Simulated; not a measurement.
**What do other settings change for twisted Zr2CO2 MXene alternating trilayer, 21.79° (105 atoms)?**

The cell holds 105 atoms: 21 C, 42 Zr and 42 O. Cell: a = 8.757 Å, b = 8.757 Å, c = 31.490 Å, α = 90.0°, β = 90.0°, γ = 120.0°. It derives from Zr2CO2 (Zr2CO2 MXene). Zr2CO2 MXene (a = 3.31 Å) under Zr2CO2 MXene (a = 3.31 Å), alternating trilayer, commensurate cell of 7 unit cells a layer, twist 21.79 deg; facing planes 2.88, 2.81 Å apart; 12 Å of vacuum; layers as built, displaced by a Gaussian of 0.01 Å. Regions: layer 1, 35 atoms (7 C, 14 Zr and 14 O); layer 2, 35 atoms (7 C, 14 Zr and 14 O); layer 3, 35 atoms (7 C, 14 Zr and 14 O). Vacuum lies along c.

Geometry: as built.

Reference run: Kohn-Sham DFT, PBE+D3(BJ), PAW (set soft_2), plane waves, cutoff 420 eV, k-mesh 3×3×1, gaussian smearing of 0.025 eV.

| Quantity | Value |
| --- | --- |
| r.m.s. force component | 0.3237 eV/Å |
| gap (highest filled to lowest empty level) | 1.012 eV |
| SCF cycles | 11 |
| time | 13 min on 4 threads of Arm Neoverse V1, shared host |

**Question.** The same geometry is run again with each of these changes. How far do the results move, and how long does each run take?
- cutoff 300 eV
- support functions low
- functional revPBE+D3(BJ)
- cutoff 200 eV
- Γ point alone

Each row is set against the plane-wave reference (Kohn-Sham DFT, PBE+D3(BJ), PAW (set soft_2), plane waves; r.m.s. force component 0.324 eV/Å). Energies are set beside the reference only for runs with its functional, potentials and electron count. Times are for 4 threads of Arm Neoverse V1, shared host. The reference's time includes the DOS, ELF and grids, which some other runs skip.

```
                     run  Δ force, r.m.s. (meV/Å)  share of r.m.s. force (%)  Δ energy (meV/atom)  Δ gap (eV)  cycles     time  host memory (GiB)
               reference                        -                          -                    -           -      11   13 min                6.7
           cutoff 300 eV                     29.2                       9.01                  226     -0.0036      11  7.5 min                6.0
   support functions low                     1.09                      0.337                -3.65      2.0e-4      16  8.6 min                5.8
functional revPBE+D3(BJ)                     47.7                       14.7                    -      0.0171      11   12 min                6.7
           cutoff 200 eV                      117                       36.1                 3194     -0.0893      13  5.9 min                4.2
           Γ point alone                     79.3                       24.5               -0.209       0.523      11     62 s                3.1
```

The change to functional revPBE+D3(BJ) moves the forces by 48 meV/Å r.m.s. (15 %). Among numerical settings the force difference runs from 1.1 meV/Å (support functions low) to 117 meV/Å (cutoff 200 eV). Differences between support functions and plane waves include what basis error the plane-wave run still has. 

[Logs are printed without paths, hosts, clocks, repeated set-up lines and the standing remarks that a program may print on its own settings, such as how far it seeks lower states.]

[Hosts, paths, dates, database ids (printed as entryN), source tags and the programs' standing remarks are cut or masked in the printed files.]
